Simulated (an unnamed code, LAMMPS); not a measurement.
# A ladder of settings on glassy 32SiO2-46B2O3-11MgO-11CaO (mol %) (137 atoms), part 2 of 2

One fixed geometry of glassy 32SiO2-46B2O3-11MgO-11CaO (mol %) (137 atoms) is solved on a ladder of settings. A setting counts as converged where the r.m.s. difference of forces stays under 1 % of the r.m.s. force.

unnamed code; Kohn-Sham DFT, PBE, PAW (set soft_2), plane waves.

The cell: 12 Si, 34 B, 4 Mg, 4 Ca and 83 O. The quench rate of 1000 K/ps far exceeds what a furnace or splat quench reaches. The network of bonds at the start is that of the classical potential that made the cell. Only the Γ point is sampled in the main run, in a cell whose shortest periodic width is 11 Å.

So far. Step 9 (Dispersion D3(BJ)+ATM): Forces differ from the reference by 9.8 meV/Å r.m.s., 0.87 % of their size; the pressure by -1.7 GPa. Step 10 (Another try, on a changed input): The fault in the input: a lattice far too small (crystal.lattice = [[9.171472, 0.0, 0.0], [0.0, 9.171472, 0.0], [0.0, 0.0, 9.171472]]). The fix is to restore the lattice.

### Step 12. What the reference run shows (continued)

Electrostatic potential energy in the ab plane at fractional z = 0.259, with atoms of Si and B and Mg and O within 0.2 Å of it. With pseudopotentials it is smooth inside the atoms' cores, unlike the true potential.

Values in eV, 13 rows by 16 columns, each cell a mean:
```
  7   9  11  11   9   4 -22 -40  -5   7   7   6 -16 -10 -11  -5
-28 -11   9  11  10   6  -6 -16   1   6   5   6   6   9   9   1
-20  -7   7  10  10   9   8   8   8   7   1   6   9  10   6  -9
 -4  -4  -8   4   8   9   9  10   8   2  -9   1   7   9  -6 -36
  4 -18 -30  -2   6   0   0   5  -1 -20 -42 -20   5   8   7   5
  7   2   0   5   7 -10 -39 -20 -36 -13 -21  -6   3   2   6   9
  6   6   8   9   6 -11 -11   4   4   9   8   7  -5 -37  -7   7
  2   3   7   8  -1 -36 -11  10  11  11  11   9 -17 -19   3   6
  6   7   8   8   6   2   7   9  10  10  10   8 -21 -10   9   8
  5   8  10   8   2   0   8   4   1   5   8   9   6   7  10   8
 -9   1   1   0 -13  -3   5 -13 -32  -6   6   9   9   9   2   0
  4   0 -14   4   2   6   5  -5 -13   0   7   9   9   5 -23 -12
 10  11  11  11   9   7   2  -2   4   8   9   9   5 -22 -33   2
```
Columns run along a (11.5 Å; values clipped at the 3rd and 97th percentile), rows up along b (11.5 Å). Atoms in or near the plane, at fractional coordinates: Si at (0.65, 0.63), B at (0.40, 0.56), B at (0.88, 0.01), B at (0.04, 0.85), Mg at (0.45, 0.94), O at (0.52, 0.57), O at (0.79, 0.37), O at (0.35, 0.43), O at (0.96, 0.73).

Mean intrinsic-atomic-orbital charges: B +0.59, Ca +1.80, Mg +1.65, O -0.66, Si +1.73 e. The largest share in the top eV of filled states is O p (97 % of the projected weight), and in the lowest eV of empty states B p (43 % of the projected weight).

### Step 13. Local order

Bonds and neighbours are counted at the geometry of the runs.

Density 2.52 g/cm³, 11.00 Å³ an atom.

Pair distribution functions g(r), in bins of 0.2 Å:

| r (Å) | total | O-O | O-B | O-Si | O-Ca | O-Mg | B-B |
| --- | --- | --- | --- | --- | --- | --- | --- |
| 1.30 | 1.59 | 0.00 | 5.30 | 0.00 | 0.00 | 0.00 | 0.00 |
| 1.50 | 2.04 | 0.00 | 6.27 | 1.46 | 0.00 | 0.00 | 0.00 |
| 1.70 | 1.01 | 0.00 | 0.08 | 9.36 | 0.00 | 0.00 | 0.00 |
| 1.90 | 0.07 | 0.00 | 0.00 | 0.00 | 0.00 | 1.93 | 0.00 |
| 2.10 | 0.13 | 0.00 | 0.04 | 0.00 | 0.00 | 3.27 | 0.00 |
| 2.30 | 0.87 | 1.72 | 0.04 | 0.00 | 4.02 | 2.31 | 0.00 |
| 2.50 | 1.11 | 2.46 | 0.17 | 0.00 | 2.33 | 0.28 | 0.80 |
| 2.70 | 1.18 | 1.68 | 0.26 | 0.08 | 1.54 | 0.50 | 3.68 |
| 2.90 | 0.90 | 1.06 | 0.43 | 0.59 | 0.21 | 0.66 | 0.52 |
| 3.10 | 0.92 | 0.95 | 1.06 | 0.49 | 0.58 | 0.94 | 0.44 |
| 3.30 | 1.10 | 0.83 | 1.46 | 1.36 | 0.66 | 0.50 | 1.32 |
| 3.50 | 1.09 | 0.85 | 1.49 | 1.37 | 0.58 | 0.58 | 0.77 |
| 3.70 | 1.07 | 0.63 | 1.69 | 1.19 | 1.04 | 0.39 | 0.76 |
| 3.90 | 1.21 | 0.74 | 1.54 | 2.22 | 1.42 | 1.44 | 0.62 |
| 4.10 | 0.96 | 0.70 | 1.05 | 1.22 | 1.18 | 1.73 | 1.17 |
| 4.30 | 0.92 | 0.93 | 0.85 | 0.92 | 0.97 | 1.56 | 1.24 |
| 4.50 | 1.02 | 1.25 | 0.60 | 0.86 | 1.87 | 1.33 | 1.23 |
| 4.70 | 1.03 | 1.48 | 0.76 | 0.49 | 0.90 | 0.81 | 1.32 |
| 4.90 | 0.96 | 1.26 | 0.75 | 0.70 | 0.75 | 0.45 | 1.12 |
| 5.10 | 0.95 | 1.02 | 0.95 | 0.88 | 0.76 | 0.70 | 0.76 |
| 5.30 | 0.96 | 1.01 | 0.88 | 0.90 | 0.70 | 0.83 | 0.92 |
| 5.50 | 0.98 | 0.81 | 1.17 | 0.95 | 1.13 | 0.83 | 0.96 |

The surroundings of Si4, which bears the longest force, nearest first, numbered as they follow in the input and with coordinates relative to it.

| atom | x | y | z | distance (Å) | intrinsic-atomic-orbital charge (e) | Fx | Fy | Fz (eV/Å) |
| --- | --- | --- | --- | --- | --- | --- | --- | --- |
| Si4 | 0.00 | 0.00 | 0.00 | 0.00 | 1.72 | -2.50 | -3.35 | 3.00 |
| O113 | 0.73 | 0.30 | -1.40 | 1.60 | -0.56 | 1.35 | 1.68 | -1.74 |
| O88 | 0.57 | 0.69 | 1.36 | 1.63 | -0.65 | 0.19 | -0.21 | -0.10 |
| O114 | -0.20 | -1.66 | 0.20 | 1.69 | -0.72 | 0.34 | 2.35 | 0.90 |
| O131 | -1.56 | 0.67 | -0.27 | 1.72 | -0.83 | 1.42 | 0.61 | -0.51 |
| B37 | 0.56 | -0.76 | -2.54 | 2.71 | 0.57 | -0.01 | -0.93 | -0.94 |
| B16 | 1.31 | 1.84 | -1.60 | 2.77 | 0.60 | 1.28 | 0.79 | -1.06 |
| B45 | 0.79 | 0.22 | 2.65 | 2.78 | 0.66 | -1.09 | -0.19 | -0.09 |
| O66 | 2.59 | -0.91 | 0.42 | 2.78 | -0.87 | 2.35 | -0.81 | 0.96 |
| O98 | 0.49 | 2.68 | -0.71 | 2.82 | -0.78 | 0.75 | -0.30 | 0.14 |
| B36 | -0.27 | -2.68 | -0.83 | 2.82 | 0.56 | -2.21 | 1.97 | 0.73 |
| B31 | -2.85 | 0.09 | 0.11 | 2.85 | 0.51 | -1.08 | -2.21 | 1.54 |
| O93 | 0.35 | -2.08 | -1.98 | 2.89 | -0.59 | 1.84 | -0.65 | -1.07 |

### Step 14. Outcome

| Quantity | Value |
| --- | --- |
| free energy per atom | -548.2649 eV/atom |
| pressure | -2.471 GPa |
| r.m.s. force component | 1.122 eV/Å |
| gap (highest filled to lowest empty level) | 3.136 eV |
| wall time of the 8 DFT runs | 11 min |

**Reading.** Tightening the reference moves its forces by 0.089 % with a cutoff of 600 eV and 0.19 % with the k-mesh 2×2×2, within the tolerance. Of the other numerical variants, support functions low (0.10 %) stays within 1 % of the reference; cutoff 250 eV (20 %) lies over 1 %. Among the changes of functional, dispersion, potentials or spin set against this reference, functional PBEsol moves the forces most, by 53 meV/Å r.m.s. (4.7 %). At 137 atoms the run with support functions low takes roughly 5.8 times the time of plane waves (whose run also made extra analyses, so the like-for-like ratio is larger), in 13 SCF cycles against 10. Differences between support functions and plane waves include what basis error the plane-wave run still has.

The highest filled and lowest empty levels differ by 3.14 eV (at Γ alone); a semilocal functional tends to put such gaps too low. In a disordered cell it changes from sample to sample, and tail or defect levels can set it.

**Limits.** The force components of 1.1 eV/Å r.m.s. reflect the temperature of the frame as well as the gap between the generating potential and DFT. The pressure of -2.5 GPa is that of one thermal frame, in which the classical model's bond lengths enter as well as the volume, without the kinetic term.

Measured cost of this study's runs, whether or not they are used above (Ca4Mg4Si12B34O83, 137 atoms), on shared hosts:

| program | run | level | k-mesh | cutoff | hardware | wall time |
| --- | --- | --- | --- | --- | --- | --- |
| unnamed code | SCF and DOS | PBE | 1×1×1 | 420 eV | 4 threads of Arm Neoverse V2 | 32 s |
| unnamed code | SCF and DOS | PBEsol | 1×1×1 | 420 eV | 4 threads of Arm Neoverse V2 | 31 s |
| unnamed code | SCF and DOS | PBE | 2×2×2 | 420 eV | 4 threads of Arm Neoverse V2 | 5.1 min |
| unnamed code | SCF and DOS | PBE, low-accuracy support functions | 1×1×1 | 420 eV | 4 threads of Arm Neoverse V2 | 3 min |
| unnamed code | SCF and DOS (altered settings) | PBE | 1×1×1 | 250 eV | 4 threads of Arm Neoverse V2 | 18 s |
| unnamed code | SCF and DOS | PBE | 1×1×1 | 600 eV | 4 threads of Arm Neoverse V2 | 47 s |
| unnamed code | SCF and DOS | PBE+D3(BJ) | 1×1×1 | 420 eV | 4 threads of Arm Neoverse V2 | 34 s |
| unnamed code | SCF (altered settings) | PBE | 1×1×1 | 420 eV | 4 threads of Arm Neoverse V2 | 13 s |

[Logs are printed without paths, hosts, clocks, repeated set-up lines and the standing remarks that a program may print on its own settings, such as how far it seeks lower states.]

[Hosts, paths, dates, database ids (printed as entryN), source tags and the programs' standing remarks are cut or masked in the printed files.]
